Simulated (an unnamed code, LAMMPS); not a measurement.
# Structural relaxation of glassy 57SiO2-36ZnO-7P2O5 (mol %) (128 atoms), part 2 of 2

Wanted: the relaxed structure of glassy 57SiO2-36ZnO-7P2O5 (mol %) (128 atoms) and its electronic structure.

unnamed code; Kohn-Sham DFT, PBE, PAW (set soft_2), plane waves.

The cell: 25 Si, 16 Zn, 6 P and 81 O. The quench rate of 25 K/ps far exceeds what a furnace or splat quench reaches. The network of bonds at the start is that of the classical potential that made the cell. Sampling is at Γ alone, for a cell whose shortest periodic width is 12 Å.

So far, density (g/cm³): step 5 (local order after relaxation) 2.98.

## 6. Single point at the relaxed geometry

The electronic structure is read at the final geometry, in a run of its own.

The input, input.yaml:

```yaml
crystal:
  lattice:
    - [12.1583, 0.0, 0.0]
    - [0.0, 12.1583, 0.0]
    - [0.0, 0.0, 12.1583]
  atoms:
    - { symbol: Si, position: [0.05326, 0.30831, 0.56604] }
    - { symbol: Si, position: [0.82114, 0.36421, 0.66207] }
    - { symbol: Si, position: [0.32522, 0.4026, 0.81696] }
    - { symbol: Si, position: [0.55961, 0.58823, 0.44327] }
    - { symbol: Si, position: [0.81736, 0.18486, 0.28499] }
    - { symbol: Si, position: [0.99109, 0.09808, 0.68247] }
    - { symbol: Si, position: [0.16586, 0.50546, 0.24381] }
    - { symbol: Si, position: [0.53551, 0.96463, 0.20573] }
    - { symbol: Si, position: [0.66904, 0.92416, 0.7877] }
    - { symbol: Si, position: [0.48279, 0.75251, 0.84173] }
    - { symbol: Si, position: [0.95959, 0.76115, 0.50075] }
    - { symbol: Si, position: [0.90618, 0.23929, 0.85778] }
    - { symbol: Si, position: [0.46763, 0.3651, 0.37467] }
    - { symbol: Si, position: [0.28365, 0.85604, 0.94452] }
    - { symbol: Si, position: [0.10808, 0.36761, 0.93866] }
    - { symbol: Si, position: [0.04836, 0.29281, 0.30428] }
    - { symbol: Si, position: [0.41003, 0.59099, 0.64556] }
    - { symbol: Si, position: [0.75566, 0.2709, 0.06359] }
    - { symbol: Si, position: [0.05932, 0.78778, 0.90608] }
    - { symbol: Si, position: [0.54422, 0.63676, 0.06991] }
    - { symbol: Si, position: [0.3924, 0.16785, 0.74499] }
    - { symbol: Si, position: [0.44207, 0.75498, 0.2891] }
    - { symbol: Si, position: [0.35842, 0.04754, 0.51467] }
    - { symbol: Si, position: [0.85661, 0.76227, 0.74099] }
    - { symbol: Si, position: [0.66764, 0.25138, 0.48742] }
    - { symbol: Zn, position: [0.11165, 0.91651, 0.53305] }
    - { symbol: Zn, position: [0.7946, 0.53957, 0.09533] }
    - { symbol: Zn, position: [0.57199, 0.41393, 0.94242] }
    - { symbol: Zn, position: [0.77049, 0.93435, 0.27664] }
    - { symbol: Zn, position: [0.84712, 0.0069, 0.48931] }
    - { symbol: Zn, position: [0.74175, 0.79168, 0.12096] }
    - { symbol: Zn, position: [0.23338, 0.7048, 0.43921] }
    [... 90 atom lines left out ...]
    - { symbol: O, position: [0.15629, 0.27034, 0.01044] }
    - { symbol: O, position: [0.92997, 0.62995, 0.08113] }
    - { symbol: O, position: [0.30785, 0.6194, 0.56191] }
    - { symbol: O, position: [0.31759, 0.10389, 0.40604] }
    - { symbol: O, position: [0.37687, 0.15214, 0.60515] }
    - { symbol: O, position: [0.27063, 0.45338, 0.18539] }
kpoints:
  mp_grid: { grid: [1, 1, 1] }
hamiltonian:
  xc: pbe
scf:
  occupations: { method: fermi_dirac, width: 0.025 }
output:
  forces: true
  stress: true
  populations: true
  dos:
    method: { smearing: { sigma: 0.1 } }
    de: 0.1
    projected: { site_lists: { O: [O], P: [P], Si: [Si], Zn: [Zn] } }
  eigenvalues: true
  write_density: true
  write_potential: true
  volumetric_format: npy
  elf: true
```

The run is started by

```sh
> dft run input.yaml --threads 4 --pin off --max-ram 8192MiB --backend cpu --events-out ev --progress --plain --runs-dir out
```

It took 48 s on 4 threads of Arm Neoverse V2, shared host; peak memory 2.8 GiB.

The program notes that the exchange-correlation potential is rough where the density is thin.

Read from the output:

| Property | Result |
| --- | --- |
| free energy | -119585.2988 eV |
| free energy per atom | -934.2601 eV/atom |
| SCF cycles | 10 |
| pressure | 0.06217 GPa |
| r.m.s. force component | 0.0048 eV/Å |
| longest force | 0.02303 eV/Å |
| Fermi energy | 4.552 eV |
| gap (highest filled to lowest empty level) | 3.138 eV |
| spilling of the projection | 0.01243 |

Löwdin charges by element and coordination (they lack the spilled electrons, 0.078 e an atom on average):

| element | coordination | atoms | mean charge (e) | spread | least | most |
| --- | --- | --- | --- | --- | --- | --- |
| O | all | 81 | -0.870 | 0.0949 | -1.02 | -0.745 |
| O | 2 | 56 | -0.828 | 0.0745 | -0.977 | -0.745 |
| O | 3 | 24 | -0.961 | 0.0656 | -1.02 | -0.792 |
| O | 4 | 1 | -1.000 | 0 | -1.000 | -1.000 |
| P | all | 6 | 2.19 | 0.0217 | 2.17 | 2.22 |
| Si | all | 25 | 1.73 | 0.0472 | 1.64 | 1.80 |
| Zn | all | 16 | 1.50 | 0.0137 | 1.48 | 1.52 |
| Zn | 3 | 1 | 1.48 | 0 | 1.48 | 1.48 |
| Zn | 4 | 14 | 1.50 | 0.0127 | 1.48 | 1.52 |
| Zn | 5 | 1 | 1.52 | 0 | 1.52 | 1.52 |

States in the cell by windows of 1 eV, zero at the Fermi level; the larger projections on atomic orbitals stand beside the total:

| from (eV) | to (eV) | total | O p | Zn d |
| --- | --- | --- | --- | --- |
| -14 | -13 | 0.0 | 0.0 | 0.0 |
| -13 | -12 | 4.0 | 2.4 | 0.0 |
| -12 | -11 | 9.4 | 5.9 | 0.1 |
| -11 | -10 | 15.0 | 9.9 | 0.2 |
| -10 | -9 | 19.8 | 13.4 | 0.6 |
| -9 | -8 | 31.9 | 21.0 | 3.4 |
| -8 | -7 | 69.5 | 37.7 | 21.7 |
| -7 | -6 | 114.8 | 33.5 | 74.1 |
| -6 | -5 | 91.2 | 48.9 | 32.4 |
| -5 | -4 | 94.8 | 73.6 | 12.2 |
| -4 | -3 | 95.4 | 81.7 | 7.9 |
| -3 | -2 | 83.9 | 75.3 | 5.2 |
| -2 | -1 | 16.3 | 14.7 | 1.0 |
| -1 | 1 | 0.0 | 0.0 | 0.0 |
| 1 | 2 | 2.0 | 0.2 | 0.0 |
| 2 | 3 | 5.7 | 0.8 | 0.0 |
| 3 | 4 | 12.8 | 1.8 | 0.1 |
| 4 | 5 | 19.7 | 2.2 | 0.0 |

Between -24 and -14 eV lie 162 more states.

The levels nearest the highest filled one (over half full), pooled over k-points and spins:

| level less the highest filled one (eV) | occupation |
| --- | --- |
| -0.331 | 2 |
| -0.314 | 2 |
| -0.260 | 2 |
| -0.189 | 2 |
| -0.137 | 2 |
| 0 | 2 |
| 3.14 | 0 |
| 3.85 | 0 |
| 4.43 | 0 |
| 4.54 | 0 |
| 4.69 | 0 |
| 4.91 | 0 |

Mean Löwdin charges: O -0.87, P +2.19, Si +1.73, Zn +1.50 e (they miss 1.2 % of the electrons, so they add up to more than the cell's charge).

The surroundings of P44, one of the 6 P atoms, nearest first, numbered as they follow in the input and with coordinates relative to it.

| atom | x | y | z | distance (Å) | bonds | Löwdin charge (e) |
| --- | --- | --- | --- | --- | --- | --- |
| P44 | 0.00 | 0.00 | 0.00 | 0.00 | 4 | 2.18 |
| O51 | 0.16 | -1.10 | -1.00 | 1.49 | 2 | -0.87 |
| O60 | -0.42 | 1.36 | -0.60 | 1.55 | 3 | -0.96 |
| O78 | 1.37 | 0.23 | 0.79 | 1.60 | 2 | -0.75 |
| O62 | -1.09 | -0.43 | 1.11 | 1.61 | 2 | -0.75 |
| Si4 | -2.71 | -0.84 | 1.13 | 3.06 | 4 | 1.78 |
| Si11 | 2.15 | 1.26 | 1.83 | 3.09 | 4 | 1.71 |
| Zn31 | -0.50 | 1.63 | -2.79 | 3.27 | 4 | 1.50 |
| Zn27 | 0.14 | -1.43 | -3.10 | 3.42 | 5 | 1.52 |
| Zn29 | -0.15 | 3.37 | -0.90 | 3.49 | 4 | 1.50 |
| O106 | -1.28 | 0.04 | -3.40 | 3.63 | 3 | -0.99 |
| O74 | -3.56 | 0.42 | 0.57 | 3.63 | 2 | -0.80 |
| O87 | 1.37 | 0.97 | 3.23 | 3.64 | 2 | -0.79 |
| O68 | -3.05 | -2.11 | 0.15 | 3.72 | 2 | -0.79 |
| O124 | 1.79 | -0.33 | -3.27 | 3.75 | 2 | -0.88 |
| O72 | 2.11 | 2.85 | 1.42 | 3.82 | 3 | -1.00 |
| O109 | 1.10 | 2.82 | -2.48 | 3.91 | 3 | -0.96 |
| O81 | -1.13 | 3.47 | 1.60 | 3.98 | 2 | -0.89 |

The column of bonds counts only the pairs O-Si within 2.08 Å, O-Zn within 2.50 Å, O-P within 1.98 Å; other neighbours, such as metal atoms beside each other in a compound, aren't counted, and periodic images can show an atom twice.

## 7. What came out

```json
{
  "energy change in the relaxation": "-88.43 meV/atom",
  "r.m.s. displacement": "0.3386 Å",
  "largest displacement": "1.199 Å",
  "free energy per atom": "-934.2601 eV/atom",
  "pressure": "0.06217 GPa",
  "r.m.s. force component": "0.0048 eV/Å",
  "gap (highest filled to lowest empty level)": "3.138 eV",
  "wall time of the 3 DFT runs": "9 min"
}
```

What this shows: Relaxation lowers the energy by 88.4 meV/atom and moves atoms by 0.34 Å r.m.s.; the r.m.s. force component goes from 1.4 to 0.0048 eV/Å. By the final cutoffs 4 of 189 bonded pairs parted and 3 joined. From the first step to the last the energy fell by 11.319 eV, and the largest move was 1.20 Å (Zn34). The O-P bonds change most in mean length: from 1.526 Å (spread 0.027) to 1.554 Å (spread 0.035). Counting bonds as in the table, 69 % of O atoms have 2, all P atoms have 4, all Si atoms have 4 and 88 % of Zn atoms have 4 bonded neighbours. Counting bonds to Si and P alone, not to Zn, 53 % of the oxygens join two of these atoms and 47 % one. Between filled and empty levels lie 3.14 eV (at Γ alone); a semilocal functional tends to put such gaps too low. In a disordered cell it changes from sample to sample, and tail or defect levels can set it.

What to keep in mind: The network of bonds at the start is that of the classical potential that made the cell; in DFT 4 of its 189 bonded pairs passed out of the cutoffs and 3 came within them.

[Logs are printed without paths, hosts, clocks, repeated set-up lines and the standing remarks that a program may print on its own settings, such as how far it seeks lower states.]

[Hosts, paths, dates, database ids (printed as entryN), source tags and the programs' standing remarks are cut or masked in the printed files.]
